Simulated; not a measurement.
# I on Hf(0001): change of the work function, part 2 of 5

Wanted: Δφ(θ) for I/Hf(0001), starting from the hcp site.

Plane-wave DFT, PBE, built-in PAW.

So far, work function, upper face (eV): step 2 (the clean slab) 4.33.

### 3. The covered slab, k-mesh 4×4×1, coverage 0.111 ML

System of this step: I/Hf(0001). The cell holds 37 atoms: 36 Hf and 1 I. Cell: a = 9.600 Å, b = 9.600 Å, c = 28.283 Å, α = 90.0°, β = 90.0°, γ = 60.0°. Vacuum lies along c.

The clean slab as it ended is repeated in the plane and the adsorbate is set on one face; the cell's size fixes the coverage, and the k-mesh shrinks with it to keep the sampling density about even. Adsorbate and upper layers relax, since the dipole depends on the height.

input.yaml

```yaml
crystal:
  lattice:
    - [9.6, 0.0, 0.0]
    - [4.8, 8.3138438763, 0.0]
    - [0.0, 0.0, 28.282691954]
  atoms:
    - { symbol: Hf, position: [0.2222222222, 0.2222222222, 0.3182158196] }
    - { symbol: Hf, position: [0.0, 0.0, 0.4077122509] }
    - { symbol: Hf, position: [0.2222222222, 0.2222222222, 0.5011601337] }
    - { symbol: Hf, position: [0.0, 0.0, 0.5852329734] }
    - { symbol: Hf, position: [0.2222222222, 0.5555555556, 0.3182158196] }
    - { symbol: Hf, position: [0.0, 0.3333333333, 0.4077122509] }
    - { symbol: Hf, position: [0.2222222222, 0.5555555556, 0.5011601337] }
    - { symbol: Hf, position: [0.0, 0.3333333333, 0.5852329734] }
    - { symbol: Hf, position: [0.2222222222, 0.8888888889, 0.3182158196] }
    - { symbol: Hf, position: [0.0, 0.6666666667, 0.4077122509] }
    - { symbol: Hf, position: [0.2222222222, 0.8888888889, 0.5011601337] }
    - { symbol: Hf, position: [0.0, 0.6666666667, 0.5852329734] }
    - { symbol: Hf, position: [0.5555555556, 0.2222222222, 0.3182158196] }
    - { symbol: Hf, position: [0.3333333333, 0.0, 0.4077122509] }
    - { symbol: Hf, position: [0.5555555556, 0.2222222222, 0.5011601337] }
    - { symbol: Hf, position: [0.3333333333, 0.0, 0.5852329734] }
    - { symbol: Hf, position: [0.5555555556, 0.5555555556, 0.3182158196] }
    - { symbol: Hf, position: [0.3333333333, 0.3333333333, 0.4077122509] }
    - { symbol: Hf, position: [0.5555555556, 0.5555555556, 0.5011601337] }
    - { symbol: Hf, position: [0.3333333333, 0.3333333333, 0.5852329734] }
    - { symbol: Hf, position: [0.5555555556, 0.8888888889, 0.3182158196] }
    - { symbol: Hf, position: [0.3333333333, 0.6666666667, 0.4077122509] }
    - { symbol: Hf, position: [0.5555555556, 0.8888888889, 0.5011601337] }
    - { symbol: Hf, position: [0.3333333333, 0.6666666667, 0.5852329734] }
    - { symbol: Hf, position: [0.8888888889, 0.2222222222, 0.3182158196] }
    - { symbol: Hf, position: [0.6666666667, 0.0, 0.4077122509] }
    - { symbol: Hf, position: [0.8888888889, 0.2222222222, 0.5011601337] }
    - { symbol: Hf, position: [0.6666666667, 0.0, 0.5852329734] }
    - { symbol: Hf, position: [0.8888888889, 0.5555555556, 0.3182158196] }
    - { symbol: Hf, position: [0.6666666667, 0.3333333333, 0.4077122509] }
    - { symbol: Hf, position: [0.8888888889, 0.5555555556, 0.5011601337] }
    - { symbol: Hf, position: [0.6666666667, 0.3333333333, 0.5852329734] }
    - { symbol: Hf, position: [0.8888888889, 0.8888888889, 0.3182158196] }
    - { symbol: Hf, position: [0.6666666667, 0.6666666667, 0.4077122509] }
    - { symbol: Hf, position: [0.8888888889, 0.8888888889, 0.5011601337] }
    - { symbol: Hf, position: [0.6666666667, 0.6666666667, 0.5852329734] }
    - { symbol: I, position: [0.2222222222, 0.2222222222, 0.6817841804] }
kpoints:
  mp_grid: { grid: [4, 4, 1] }
hamiltonian:
  xc: pbe
scf:
  occupations: { method: fermi_dirac, width: 0.1 }
  convergence: { dr2_threshold: 1.0e-08 }
efield:
  axis: 3
  dipole_correction: true
  ramp_position: 0.97
  ramp_width: 0.06
relax:
  f_tol: 0.02
  max_steps: 60
  constraints:
    - { sites: [0, 1, 4, 5, 8, 9, 12, 13, 16, 17, 20, 21, 24, 25, 28, 29, 32, 33] }
output:
  bader: true
  write_potential: true
  write_density: true
  volumetric_format: npy
```

Run with:

```console
$ dft run input.yaml --threads 4 --pin off --max-ram 12288MiB --backend cpu --events-out ev --progress --plain --runs-dir out
```

Numbers of over 12 decimals in the logs are rounded to 6 here.

Log:

```text
[...]
Crystal: 37 atoms, lattice volume = 2257.324 Å³
Basis set: ecut = 420 eV, 43997 PW (Γ), exchange–correlation on 144×144×384 points (8 copies of the dense FFT grid, shifted against one another)
Bands: 572, of which v1, the nominal top of the filled ones, is band 477 counted from 1 (476 counted from 0)
Symmetry: 6 space group operations
[...]
k-points: 4 of 16 (time reversal used)
[...]
SCF iter   1: F=—  HF=-573467.598022 eV  |F-HF|=—  |Δ(HF+E_count)|=         —  Δρ=6.08e-3  dr2=1.75e1  ethr=1.77e-3  p=-0.025 e·Å  D=-1.97e-3 V/Å  ΔV_dip=0.06 eV  dr2_dipole=7.52e-2  V_vac-E_F(+/−)=4.48/4.42 eV  ⟨swp⟩=6.0  Hψ=7390  notcnv=0  defer=51
[...]
SCF iter  12: F=-573467.103694 eV  HF=-573467.103694 eV  |F-HF|=1.73e-8  |Δ(HF+E_count)|=   1.96e-8  Δρ=2.41e-7  dr2=3.21e-9  ethr=1.05e-12  p=0.006 e·Å  D=4.53e-4 V/Å  ΔV_dip=-0.01 eV  dr2_dipole=2.94e-10  V_vac-E_F(+/−)=4.36/4.38 eV  ⟨swp⟩=9.0  Hψ=18982  notcnv=0
SCF 1 converged in 12 iterations: F = -573467.103694 eV  dr2 = 3.21e-9
[...]
relax step   1: F+E_penalty+E_count = -573467.10369361 eV  Δ(F+E_penalty+E_count) = +0.000e0 eV  max|allowed force component| = 1.144e0 eV/Å  Δτ_max = 0.0000 Å  (12 SCF iters, accepted)
[...]
SCF iter  11: F=-573467.323142 eV  HF=-573467.323142 eV  |F-HF|=4.18e-8  |Δ(HF+E_count)|=   1.14e-8  Δρ=4.27e-7  dr2=4.18e-9  ethr=1.05e-12  p=0.071 e·Å  D=5.69e-3 V/Å  ΔV_dip=-0.16 eV  dr2_dipole=2.37e-10  V_vac-E_F(+/−)=4.22/4.38 eV  ⟨swp⟩=9.8  Hψ=20868  notcnv=0
SCF 2 converged in 11 iterations: F = -573467.323142 eV  dr2 = 4.18e-9
relax step   2: F+E_penalty+E_count = -573467.32314172 eV  Δ(F+E_penalty+E_count) = -2.194e-1 eV  max|allowed force component| = 5.823e-1 eV/Å  Δτ_max = 0.1449 Å  (11 SCF iters, accepted)
SCF iter   1: F=—  HF=-573467.433501 eV  |F-HF|=—  |Δ(HF+E_count)|=         —  Δρ=1.92e-3  dr2=3.45e-1  ethr=6.68e-4  p=0.071 e·Å  D=5.69e-3 V/Å  ΔV_dip=-0.16 eV  dr2_dipole=4.99e-4  V_vac-E_F(+/−)=4.22/4.38 eV  ⟨swp⟩=4.0  Hψ=5357  notcnv=0  defer=80
[...]
SCF iter  11: F=-573467.399010 eV  HF=-573467.399010 eV  |F-HF|=8.03e-9  |Δ(HF+E_count)|=   1.57e-8  Δρ=2.21e-7  dr2=1.91e-9  ethr=1.05e-12  p=0.105 e·Å  D=8.45e-3 V/Å  ΔV_dip=-0.24 eV  dr2_dipole=1.13e-10  V_vac-E_F(+/−)=4.14/4.38 eV  ⟨swp⟩=11.0  Hψ=17525  notcnv=0
SCF 3 converged in 11 iterations: F = -573467.399010 eV  dr2 = 1.91e-9
relax step   3: F+E_penalty+E_count = -573467.39901017 eV  Δ(F+E_penalty+E_count) = -7.587e-2 eV  max|allowed force component| = 2.082e-1 eV/Å  Δτ_max = 0.1950 Å  (11 SCF iters, accepted)
[...]
relax step   4: F+E_penalty+E_count = -573467.40424786 eV  Δ(F+E_penalty+E_count) = -5.238e-3 eV  max|allowed force component| = 7.055e-2 eV/Å  Δτ_max = 0.0386 Å  (9 SCF iters, accepted)
SCF iter   1: F=—  HF=-573467.405122 eV  |F-HF|=—  |Δ(HF+E_count)|=         —  Δρ=2.38e-4  dr2=6.43e-3  ethr=1.12e-5  p=0.097 e·Å  D=7.74e-3 V/Å  ΔV_dip=-0.22 eV  dr2_dipole=2.17e-5  V_vac-E_F(+/−)=4.16/4.38 eV  ⟨swp⟩=2.0  Hψ=4257  notcnv=0  defer=90
[...]
SCF iter   8: F=-573467.404988 eV  HF=-573467.404988 eV  |F-HF|=1.56e-8  |Δ(HF+E_count)|=   5.39e-8  Δρ=2.55e-7  dr2=1.75e-9  ethr=1.05e-12  p=0.099 e·Å  D=7.93e-3 V/Å  ΔV_dip=-0.22 eV  dr2_dipole=1.99e-10  V_vac-E_F(+/−)=4.15/4.38 eV  ⟨swp⟩=10.8  Hψ=19802  notcnv=0
SCF 5 converged in 8 iterations: F = -573467.404988 eV  dr2 = 1.75e-9
relax step   5: F+E_penalty+E_count = -573467.40498762 eV  Δ(F+E_penalty+E_count) = -7.398e-4 eV  max|allowed force component| = 8.096e-3 eV/Å  Δτ_max = 0.0170 Å  (8 SCF iters, accepted)
NSCF: frozen V_eff on 4 k-points
[...]
SCF converged after 8 iterations
Free energy (F): -573467.404988 eV
[...]
Internal energy: -573465.675326 eV  (E = F + TS)
E sigma→0 (E₀):  -573466.540157 eV
Entropy (-TS):   -1.729661 eV (-46.748 meV/atom)
Fermi energy:    4.659390 eV
Dipole field:    D = 0.007940 V/Å  (p = 0.099050 e·Å, saw-weighted, corrected)
Work function:   Φ+ = 4.1548 eV   Φ− = 4.3793 eV
[...]
--- Forces (eV/Å), atoms counted from 1 ---
  atom   1  Hf     0.00000000    -0.00000000     0.69467960
  atom   2  Hf     0.02364697     0.01365259    -0.75978642
  atom   3  Hf    -0.00000000    -0.00000000     0.00594081
  atom   4  Hf     0.00467621     0.00269981     0.00106831
  atom   5  Hf    -0.00654118    -0.00206367     0.64854144
  atom   6  Hf     0.03718630    -0.02146952    -0.56870481
  atom   7  Hf    -0.00235096    -0.00443250     0.00198479
  atom   8  Hf     0.00701127    -0.00404796    -0.00078791
  atom   9  Hf    -0.00148340     0.00669666     0.64854144
  atom  10  Hf    -0.00000000    -0.02730517    -0.75978642
  atom  11  Hf     0.00266318     0.00425224     0.00198479
  atom  12  Hf     0.00000000    -0.00539962     0.00106831
  atom  13  Hf    -0.00505778    -0.00463299     0.64854144
  atom  14  Hf    -0.00000000     0.04293904    -0.56870481
  atom  15  Hf    -0.00501414     0.00018026     0.00198479
  atom  16  Hf    -0.00000000     0.00809592    -0.00078791
  atom  17  Hf     0.00000000    -0.00000000     0.68393804
  atom  18  Hf    -0.03718630    -0.02146952    -0.56870481
  atom  19  Hf    -0.00000000    -0.00000000    -0.00062187
  atom  20  Hf    -0.00701127    -0.00404796    -0.00078791
  atom  21  Hf     0.00148340     0.00669666     0.64854144
  atom  22  Hf     0.00067039    -0.00038705    -0.64814207
  atom  23  Hf    -0.00266318     0.00425224     0.00198479
  atom  24  Hf    -0.00195297     0.00112755     0.00020592
  atom  25  Hf     0.00505778    -0.00463299     0.64854144
  atom  26  Hf    -0.02364697     0.01365259    -0.75978642
  atom  27  Hf     0.00501414     0.00018026     0.00198479
  atom  28  Hf    -0.00467621     0.00269981     0.00106831
  atom  29  Hf     0.00654118    -0.00206367     0.64854144
  atom  30  Hf    -0.00000000     0.00077409    -0.64814207
  atom  31  Hf     0.00235096    -0.00443250     0.00198479
  atom  32  Hf    -0.00000000    -0.00225510     0.00020592
  atom  33  Hf     0.00000000    -0.00000000     0.63570101
  atom  34  Hf    -0.00067039    -0.00038705    -0.64814207
  atom  35  Hf    -0.00000000    -0.00000000     0.00405375
  atom  36  Hf     0.00195297     0.00112755     0.00020592
  atom  37  I      0.00000000     0.00000000     0.00158431
  max |Σ_I F_I| component: 7.87e-6 eV/Å
--- Band table (eV) ---
  k-point 0: bands = [... 473 lower, 4.6245, 4.6412, 4.6467, 4.6743, 4.6830, 4.6830, 4.7320, 4.7428, ... 91 higher]
  k-point 1: bands = [... 473 lower, 4.6043, 4.6102, 4.6243, 4.6546, 4.6668, 4.6798, 4.7531, 4.7687, ... 91 higher]
  k-point 2: bands = [... 473 lower, 4.5429, 4.5635, 4.5998, 4.6513, 4.6695, 4.6956, 4.7916, 4.8766, ... 91 higher]
  k-point 3: bands = [... 473 lower, 4.5821, 4.6082, 4.6371, 4.6766, 4.7090, 4.7234, 4.7819, 4.7956, ... 91 higher]
--- Relaxed structure (5 steps of the walk, 5 accepted, 0 SCFs on fresh bases) ---
  F+E_penalty+E_count = -573467.40498762 eV   max|allowed force component| = 8.096e-3 eV/Å
  atoms:
    - { symbol: Hf, position: [0.222222, 0.222222, 0.318216] }
    - { symbol: Hf, position: [-1.1111125783211256e-11, -1.1111125783211258e-11, 0.4077122509] }
    - { symbol: Hf, position: [0.222222, 0.222222, 0.504199] }
    - { symbol: Hf, position: [-0.00140684, -0.00140684, 0.583513] }
    - { symbol: Hf, position: [0.222222, 0.555556, 0.318216] }
    - { symbol: Hf, position: [2.2222196305321518e-11, 0.333333, 0.4077122509] }
    - { symbol: Hf, position: [0.222825, 0.555901, 0.500697] }
    - { symbol: Hf, position: [-0.00807663, 0.337372, 0.587408] }
    - { symbol: Hf, position: [0.222222, 0.888889, 0.318216] }
    - { symbol: Hf, position: [-1.1111056519297335e-11, 0.666667, 0.4077122509] }
    - { symbol: Hf, position: [0.222825, 0.887941, 0.500697] }
    - { symbol: Hf, position: [-0.00140684, 0.669480, 0.583513] }
    - { symbol: Hf, position: [0.555556, 0.222222, 0.318216] }
    - { symbol: Hf, position: [0.333333, 2.2222210308134434e-11, 0.4077122509] }
    - { symbol: Hf, position: [0.555901, 0.222825, 0.500697] }
    - { symbol: Hf, position: [0.337372, -0.00807663, 0.587408] }
    - { symbol: Hf, position: [0.555556, 0.555556, 0.318216] }
    - { symbol: Hf, position: [0.333333, 0.333333, 0.4077122509] }
    - { symbol: Hf, position: [0.555556, 0.555556, 0.501013] }
    - { symbol: Hf, position: [0.337372, 0.337372, 0.587408] }
    - { symbol: Hf, position: [0.555556, 0.888889, 0.318216] }
    - { symbol: Hf, position: [0.333333, 0.666667, 0.4077122509] }
    - { symbol: Hf, position: [0.555901, 0.887941, 0.500697] }
    - { symbol: Hf, position: [0.335532, 0.665567, 0.585730] }
    - { symbol: Hf, position: [0.888889, 0.222222, 0.318216] }
    - { symbol: Hf, position: [0.666667, -1.1111125783211258e-11, 0.4077122509] }
    - { symbol: Hf, position: [0.887941, 0.222825, 0.500697] }
    - { symbol: Hf, position: [0.669480, -0.00140684, 0.583513] }
    - { symbol: Hf, position: [0.888889, 0.555556, 0.318216] }
    - { symbol: Hf, position: [0.666667, 0.333333, 0.4077122509] }
    - { symbol: Hf, position: [0.887941, 0.555901, 0.500697] }
    - { symbol: Hf, position: [0.665567, 0.335532, 0.585730] }
    - { symbol: Hf, position: [0.888889, 0.888889, 0.318216] }
    - { symbol: Hf, position: [0.666667, 0.666667, 0.4077122509] }
    - { symbol: Hf, position: [0.888889, 0.888889, 0.499056] }
    - { symbol: Hf, position: [0.665567, 0.665567, 0.585730] }
    - { symbol: I, position: [0.222222, 0.222222, 0.670534] }
--- Bader charges: 37 sites ---
  site symbol  charge [e]  shift [e]
     0     Hf     -0.0524     0.0000
     1     Hf      0.0544     0.0000
     2     Hf      0.1113     0.0000
     3     Hf     -0.1104     0.0000
     4     Hf     -0.0567     0.0000
     5     Hf      0.0377     0.0000
     6     Hf      0.1218     0.0000
     7     Hf      0.0652     0.0000
     8     Hf     -0.0568     0.0000
     9     Hf      0.0543     0.0000
    10     Hf      0.1218     0.0000
    11     Hf     -0.1104     0.0000
    12     Hf     -0.0567     0.0000
    13     Hf      0.0377     0.0000
    14     Hf      0.1218     0.0000
    15     Hf      0.0652     0.0000
    16     Hf     -0.0555     0.0000
    17     Hf      0.0377     0.0000
    18     Hf      0.1209     0.0000
    19     Hf      0.0652     0.0000
    20     Hf     -0.0567     0.0000
    21     Hf      0.0609     0.0000
    22     Hf      0.1217     0.0000
    23     Hf     -0.0823     0.0000
    24     Hf     -0.0567     0.0000
    25     Hf      0.0544     0.0000
    26     Hf      0.1218     0.0000
    27     Hf     -0.1104     0.0000
    28     Hf     -0.0568     0.0000
    29     Hf      0.0609     0.0000
    30     Hf      0.1218     0.0000
    31     Hf     -0.0823     0.0000
    32     Hf     -0.0575     0.0000
    33     Hf      0.0609     0.0000
    34     Hf      0.1337     0.0000
    35     Hf     -0.0823     0.0000
    36      I     -0.6672     0.0000
  estimated error of the sums over rays = 5.9e-4 e
```

The job ended after 20 min (4 threads of Intel Xeon Platinum 8375C at 2.90GHz (Ice Lake), shared host; peak memory 7.7 GiB; 75 min of CPU time).

Step by step:

```tsv
step	energy less that of the first step (eV)	largest force component (eV/Å)
1	0.0000	1.1440
2	-0.2194	0.5823
3	-0.2953	0.2082
4	-0.3006	0.0705
5	-0.3013	0.0081
```

Forces are held to the 6 operations that the run works with; a distortion that breaks them can't arise in this run.

The atoms that moved most (Å):

```tsv
atom	dx	dy	dz	length
I37	0.000	0.000	-0.318	0.318
Hf8	-0.058	0.034	0.062	0.091
Hf16	0.000	-0.067	0.062	0.091
Hf20	0.058	0.034	0.062	0.091
Hf3	0.000	0.000	0.086	0.086
Hf35	0.000	0.000	-0.060	0.060
Hf4	-0.020	-0.012	-0.049	0.054
Hf28	0.020	-0.012	-0.049	0.054
```

The relaxed structure:

```xyz
37
Lattice="9.6000 0.0000 0.0000 4.8000 8.3138 0.0000 0.0000 0.0000 28.2827" Properties=species:S:1:pos:R:3
Hf    3.2000    1.8475    9.0000
Hf    0.0000    0.0000   11.5312
Hf    3.2000    1.8475   14.2601
Hf   -0.0203   -0.0117   16.5033
Hf    4.8000    4.6188    9.0000
Hf    1.6000    2.7713   11.5312
Hf    4.8074    4.6217   14.1610
Hf    1.5418    2.8049   16.6135
Hf    6.4000    7.3901    9.0000
Hf    3.2000    5.5426   11.5312
Hf    6.4012    7.3822   14.1610
Hf    3.2000    5.5660   16.5033
Hf    6.4000    1.8475    9.0000
Hf    3.2000    0.0000   11.5312
Hf    6.4062    1.8525   14.1610
Hf    3.2000   -0.0671   16.6135
Hf    8.0000    4.6188    9.0000
Hf    4.8000    2.7713   11.5312
Hf    8.0000    4.6188   14.1700
Hf    4.8582    2.8049   16.6135
Hf    9.6000    7.3901    9.0000
Hf    6.4000    5.5426   11.5312
Hf    9.5988    7.3822   14.1610
Hf    6.4158    5.5334   16.5660
Hf    9.6000    1.8475    9.0000
Hf    6.4000    0.0000   11.5312
Hf    9.5938    1.8525   14.1610
Hf    6.4203   -0.0117   16.5033
Hf   11.2000    4.6188    9.0000
Hf    8.0000    2.7713   11.5312
Hf   11.1926    4.6217   14.1610
Hf    8.0000    2.7896   16.5660
Hf   12.8000    7.3901    9.0000
Hf    9.6000    5.5426   11.5312
Hf   12.8000    7.3901   14.1146
Hf    9.5842    5.5334   16.5660
I     3.2000    1.8475   18.9645
```

This step gave:

- energy at zero smearing: -573466.5402 eV
- work function, upper face: 4.155 eV
- dipole along the normal: 0.09905 e·Å
- step between the vacuum levels: -0.2246 eV

Running mean over 2.5312 Å of the planar mean; the ramp of the sawtooth is left out. Electron's electrostatic potential energy less the Fermi level against z:

```tsv
z (Å)	electron's electrostatic potential energy less the Fermi level (eV)
4	4.38
5	4.35
6	4.12
7	2.30
8	-4.04
9	-7.42
10	-7.30
11	-7.26
12	-7.09
13	-6.71
14	-7.24
15	-8.00
16	-7.91
17	-6.91
18	-1.61
19	2.56
20	3.53
21	4.02
22	4.15
23	4.15
24	4.15
25	4.15
```

The relaxation took 5 steps and lowered the energy by 0.30 eV; the largest force on the free atoms ends at 0.0081 eV/Å.

The covered face has 4.15 eV, -0.17 eV against the clean one; the bare back face has moved by -0.00 eV, a measure of how thin the slab is.

(Part 2 of 5 ends here.)

[Logs are printed without paths, hosts, clocks, repeated set-up lines and the standing remarks that a program may print on its own settings, such as how far it seeks lower states.]

[Hosts, paths, dates, database ids (printed as entryN), source tags and the programs' standing remarks are cut or masked in the printed files.]

[Maps of the electrostatic potential energy from the program leave out the sawtooth potential of an applied field or a dipole correction, so their vacuum need not be flat; planar profiles and work functions include it.]
